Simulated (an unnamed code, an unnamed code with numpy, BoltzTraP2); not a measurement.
# SnI2 (invented, fluorite type): band edges, effective masses and transport, part 2 of 2

Aim: where do the bands of SnI2 (invented, fluorite type) have their extrema, how heavy are electrons and holes, and what Seebeck coefficient follows?

unnamed code; DFT PBEsol, scalar-relativistic, plane waves, PAW.

So far. Step 5 (Band mesh and path): The path shows an indirect gap of 1.32 eV (valence top at X, conduction bottom between Γ and X). The least direct gap is 1.71 eV. Step 8 (Effective masses): The refined gap is 1.312 eV, 43 meV under the value on the ground-state mesh, which misses an extremum. Spin–orbit coupling is left out, and with these heavy atoms it can move the edges and change the masses.

## (9) Transport from the interpolated bands (continued)

The density of states has structure finer than the step of the table below, so its rows give means over 0.1 eV, whole bins alone (the curve runs from -1.5 to 2.8 eV). Peaks (eV: height): -1.00: 5.43, -0.86: 6.08, -0.52: 5.93.

Table of density of states by energy, zero at the valence-band maximum; means over each step:

```tsv
energy (eV)	density of states (states/eV/cell)
-1.4	2.22
-1.3	2.29
-1.2	3.17
-1.1	4.07
-1.0	4.82
-0.9	4.81
-0.8	4.73
-0.7	4.11
-0.6	5.14
-0.5	5.46
-0.4	4.20
-0.3	2.77
-0.2	1.67
-0.1	1.01
0.0	0.237
0.1	0
0.2	0
0.3	0
0.4	0
0.5	0
0.6	0
0.7	0
0.8	0
0.9	0
1.0	0
1.1	0
1.2	0
1.3	0.0492
1.4	0.358
1.5	0.558
1.6	0.799
1.7	1.10
1.8	1.24
1.9	1.35
2.0	1.48
2.1	1.58
2.2	1.70
2.3	1.85
2.4	2.00
2.5	2.18
2.6	2.44
2.7	2.77
```

Settings: bands on 14×14×14 points, 692 star functions (5 a point), sums on 90×90×90; no shift of the gap.

The thermal density-of-states mass of electrons, 1.2 mₑ, agrees with 1.2 mₑ from the curvature and the valley count.

## (10) BoltzTraP2

A public code on the same bands checks the own sums.

This step: DFT PBEsol, scalar-relativistic, plane waves, PAW; rigid bands, constant relaxation time (BoltzTraP2 26.3.1).

On the command line:

```
> btp2 -vv -n 2 interpolate -m 5 -e -0.1 -E 0.1 boltztrap.boltztrap
> btp2 -vv -n 2 integrate interpolation.bt2 200:900:200
```

Elapsed: 4.2 s, on 2 threads of Arm Neoverse V2, shared host; peak memory 0.52 GiB.

Resolved: 1.6 or more steps of the interpolation mesh to the thermal or Fermi wavevector, and some 400 points in the thermal shell; interpolated between the rows of .condtens and .halltens to the stated doping; x, y and z agree. Transport, by row, the first 40 of 48 rows:

```tsv
T (K)	doping (cm^-3, + holes)	mu - E_VBM (eV)	S x (uV/K)	sigma/tau x (1/(Ω m s))	kappa_e/tau x (W/(m K s))	R_H xyz, B along z (cm³/C)	resolved by the mesh
200	-1.00e21	1.575	-25.1	7.49e19	3.40e14	-0.00561	no
200	-3.00e20	1.435	-63.3	2.28e19	1.00e14	-0.0188	no
200	-1.00e20	1.373	-103	8.09e18	3.53e13	-0.0582	no
200	-3.00e19	1.332	-173.1	2.58e18	1.12e13	-0.199	no
200	-1.00e19	1.306	-251.6	9.10e17	3.68e12	-0.587	no
200	-1.00e18	1.263	-444.8	9.33e16	3.53e11	-5.83	no
200	1.00e18	0.0679	571.9	3.84e16	1.49e11	3.17	yes
200	1.00e19	0.0272	374.8	3.87e17	1.50e12	0.313	yes
200	3.00e19	0.0059	282.8	1.18e18	4.54e12	0.102	yes
200	1.00e20	-0.0224	185.9	4.06e18	1.57e13	0.0295	no
200	3.00e20	-0.061	105.8	1.27e19	5.24e13	0.00941	no
200	1.00e21	-0.1404	54	4.10e19	1.92e14	0.00262	no
400	-1.00e21	1.569	-51.9	7.14e19	6.40e14	-0.00568	yes
400	-3.00e20	1.427	-112.8	2.25e19	1.91e14	-0.0192	no
400	-1.00e20	1.354	-180.9	7.77e18	6.45e13	-0.0585	no
400	-3.00e19	1.299	-269.7	2.41e18	1.96e13	-0.196	yes
400	-1.00e19	1.257	-359	8.15e17	6.57e12	-0.59	yes
400	-1.00e18	1.176	-554.9	8.22e16	6.57e11	-5.9	yes
400	1.00e18	0.1732	657	4.08e16	3.01e11	2.85	yes
400	1.00e19	0.0931	459	4.08e17	3.03e12	0.285	yes
400	3.00e19	0.0538	365	1.23e18	9.16e12	0.0945	yes
400	1.00e20	0.007	263.7	4.11e18	3.13e13	0.028	yes
400	3.00e20	-0.0454	176.5	1.24e19	9.93e13	0.0091	no
400	1.00e21	-0.132	100.1	4.04e19	3.60e14	0.00252	yes
600	-1.00e21	1.56	-77.9	6.90e19	8.89e14	-0.00571	yes
600	-3.00e20	1.412	-151.1	2.22e19	2.63e14	-0.0192	no
600	-1.00e20	1.326	-230.9	7.59e18	8.81e13	-0.0581	yes
600	-3.00e19	1.253	-327.3	2.31e18	2.66e13	-0.195	yes
600	-1.00e19	1.193	-419.5	7.76e17	8.91e12	-0.585	yes
600	-1.00e18	1.073	-616.8	7.78e16	8.90e11	-5.85	yes
600	1.00e18	0.2934	711.6	4.05e16	4.69e11	2.69	yes
600	1.00e19	0.1738	513.4	4.05e17	4.71e12	0.269	yes
600	3.00e19	0.1158	419.3	1.22e18	1.42e13	0.0893	yes
600	1.00e20	0.0495	317.3	4.06e18	4.79e13	0.0266	yes
600	3.00e20	-0.0187	228	1.21e19	1.48e14	0.00869	yes
600	1.00e21	-0.1169	143.1	3.95e19	5.16e14	0.00245	yes
800	-1.00e21	1.549	-101.4	6.69e19	1.10e15	-0.00572	yes
800	-3.00e20	1.391	-181.7	2.16e19	3.27e14	-0.0192	yes
800	-1.00e20	1.29	-266.9	7.37e18	1.09e14	-0.0579	yes
800	-3.00e19	1.198	-366.5	2.24e18	3.28e13	-0.194	yes
```

Where its mesh resolves the carriers it lies within 1 µV/K of the own sums, in the mean over directions.

## (11) Transport again, with the gap or the interpolation changed

Another number of star functions tests whether the interpolation has settled.

This step: DFT PBEsol, scalar-relativistic, plane waves, PAW (unnamed code with numpy post-processing).

This step gave:

* electron density-of-states mass at 300 K: 1.22 m_e, all valleys; rough where light

Mean of the diagonal. The Seebeck coefficient by n-type doping:

```tsv
n-type doping (cm^-3)	300 K (μV/K)	600 K (μV/K)	900 K (μV/K)
1.0e17	-704	-813	-603
1.0e18	-506	-615	-668
3.0e18	-412	-521	-578
1.0e19	-312	-418	-475
3.0e19	-225	-326	-382
1.0e20	-	-230	-282
3.0e20	-	-151	-195
1.0e21	-39	-78.4	-113
```

Mean of the diagonal. Table of Seebeck coefficient by p-type doping:

```tsv
p-type doping (cm^-3)	300 K (μV/K)	600 K (μV/K)	900 K (μV/K)
1.0e17	810	905	290
1.0e18	611	707	751
3.0e18	517	612	673
1.0e19	413	509	571
3.0e19	320	414	477
1.0e20	221	313	375
3.0e20	140	225	284
1.0e21	74.8	143	193
```

Settings: bands on 14×14×14 points, 160 star functions (1 a point), sums on 50×50×50; no shift of the gap.

For p-type 1e18 cm⁻³ at 900 K the Seebeck coefficient goes from 752 to 751 µV/K.

## (12) What came out

```json
{
  "gap": "1.312 eV, indirect",
  "valence-band maximum": "X",
  "conduction-band minimum": "Γ–X at 0.45",
  "electron masses (mₑ)": "0.254, 0.254, 0.759",
  "electron valleys": "6",
  "hole masses (mₑ)": "0.272, 2.5, 2.5",
  "hole valleys": "3",
  "Seebeck coefficient at 300 K, n-type 1e19 cm⁻³ (x, y, z)": "-314, -314, -314 µV/K",
  "Seebeck coefficient at 300 K, p-type 1e19 cm⁻³ (x, y, z)": "422, 422, 422 µV/K"
}
```

SnI2 (invented, fluorite type) has an indirect gap of 1.31 eV at this level, from X to Γ–X at 0.45, with conductivity masses of 0.33 mₑ (from the curvature) for electrons and 0.67 mₑ for holes. The conduction valley is anisotropic: its heaviest mass is 3.0 times its lightest. At 1e20 cm⁻³ and 300 K the power factor over τ is larger for holes, by a factor of 1.3; equal relaxation times are assumed, which favours heavy bands. At low doping and high temperature, carriers excited across this gap cut the Seebeck coefficient and raise the Lorenz number. BoltzTraP2 and the finer own interpolation differ by 0 µV/K in the median over 11 shared points, 1 at most. Between 1e17 and 1e18 cm⁻³ the Seebeck coefficient of holes falls by 198 µV/K, the (k/e) ln 10 = 198 µV/K a decade of a non-degenerate gas. Semilocal functionals usually give gaps that are too small, and light masses that are too light along with them. Spin–orbit coupling is left out, which can shift and split bands of the heavier elements. The structure was built on a prototype and is not known to exist; its stability against other structures was not tested.

[Launcher and loader lines and one remark on files are left out of these logs.]

[Logs are printed without paths, hosts, clocks, repeated set-up lines and the standing remarks that a program may print on its own settings, such as how far it seeks lower states.]

[Hosts, paths, dates, database ids (printed as entryN), source tags and the programs' standing remarks are cut or masked in the printed files.]
